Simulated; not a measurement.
The system is 1 ML Co on Au(001), 3 substrate layers, relaxed.

The cell holds 8 atoms: 6 Au and 2 Co. Its edges and angles: a = 2.878 Å, b = 5.756 Å, c = 19.828 Å, α = 90.0°, β = 90.0°, γ = 90.0°. Relaxed from a cell built as: pseudomorphic film on a typed substrate lattice, hard-sphere layer spacings, unrelaxed, 14 A of vacuum. Vacuum lies along c.

```xyz
8
Lattice="2.8779 0.0000 0.0000 0.0000 5.7558 0.0000 0.0000 0.0000 19.8276" Properties=species:S:1:pos:R:3
Au    0.0000    0.0000    6.8688
Au    0.0000    2.8779    6.8688
Au    1.4390    1.4390    9.0000
Au    1.4390    4.3169    9.0000
Au    0.0000    0.0000   11.1825
Au    0.0000    2.8779   11.1825
Co    1.4390    1.4390   12.8813
Co    1.4390    4.3169   12.8813
```

Method: PBE; plane-wave spin-polarised DFT, collinear, PAW, self-consistent single point; PAW set soft_1. Run with cutoff 420 eV, 16×8×1 k-mesh, Fermi-Dirac occupations, smearing width 0.1 eV, initial order antiferro q=(0,1/2,0) +-, supercell matrix ([1, 0, 0], [0, 2, 0], [0, 0, 1]), start orbitals atoms, PAW set soft 1, starting moments 0 0 0 0 0 0 2 -2 μB. Functional: PBE.

In doubt: warnings of the run leave room for a lower electronic state, so energies may not be the lowest and differences between runs may mislead.

**Question.** Predict the site moment.

Opposed moments of equal size cancel, so the cell has no net moment. Symmetry leaves 4 kinds of site among the 8 atoms, and equivalent atoms carry values of equal size. Of the site moment by atom, the largest in size is 1.95 μB, on Co7.

Site moment by atom:

```csv
atom,site moment (μB)
Au1,0.00
Au2,0.00
Au3,0.00
Au4,0.00
Au5,0.00
Au6,0.00
Co7,1.95
Co8,-1.95
```

[Logs and program files are shortened in this print: banners, set-up blocks, solver, clock and traceback lines can be left out without a mark of their own.]

Run time: 3.5 min on 4 threads of Arm Neoverse V2, shared host (SCF, PBE, spin-polarised, CoAu3, 8 atoms, k-mesh 16×8×1, cutoff 420 eV).

[Logs are printed without paths, hosts, clocks, repeated set-up lines and the standing remarks that a program may print on its own settings, such as how far it seeks lower states.]

[Hosts, paths, dates, database ids (printed as entryN), source tags and the programs' standing remarks are cut or masked in the printed files.]

[Where a cell is said to come from a database of computed structures, the database is the Materials Project.]
